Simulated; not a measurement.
### GaSb wire along [111], 38 atoms a period, H-terminated: bands along the axis

The cell holds 68 atoms: 19 Ga, 19 Sb and 30 H. Cell: a = 18.440 Å, b = 20.080 Å, c = 10.763 Å, α = 90.0°, β = 90.0°, γ = 90.0°. Vacuum lies along a and b. The structure's axis is c.

| Item | Value |
| --- | --- |
| method | DFT PBE, plane waves, PAW; relaxation of a wire's period; PAW set soft_1 (and 1 further level or step) |
| program | unnamed code |
| settings of one run | cutoff 420 eV, 1×1×8 k-mesh, Fermi-Dirac occupations, smearing width 0.05 eV, PAW set soft 1 |
| cost | 3 runs, 2.8 h in all on 4 threads of Arm Neoverse V2, shared host (the runs of this entry) |
| notes | Values taken over the cell’s volume include its vacuum. The program’s warnings: slots ram shed. Spin-orbit coupling is left out. Spin-orbit coupling is left out, which matters for the bands of heavy atoms. |
| cell length, PBE | 10.76 Å |
| gap, PBE | 1.85 eV |

Under PBE the cell's length is 10.76 Å, and a gap of 1.85 eV makes it a semiconductor. Plain hydrogen on a compound's surface is a simple closure: it may leave surface states, and facets that end in unlike atoms put a field across the wire, both of which shrink the gap.

[Hosts, paths, dates, database ids (printed as entryN), source tags and the programs' standing remarks are cut or masked in the printed files.]
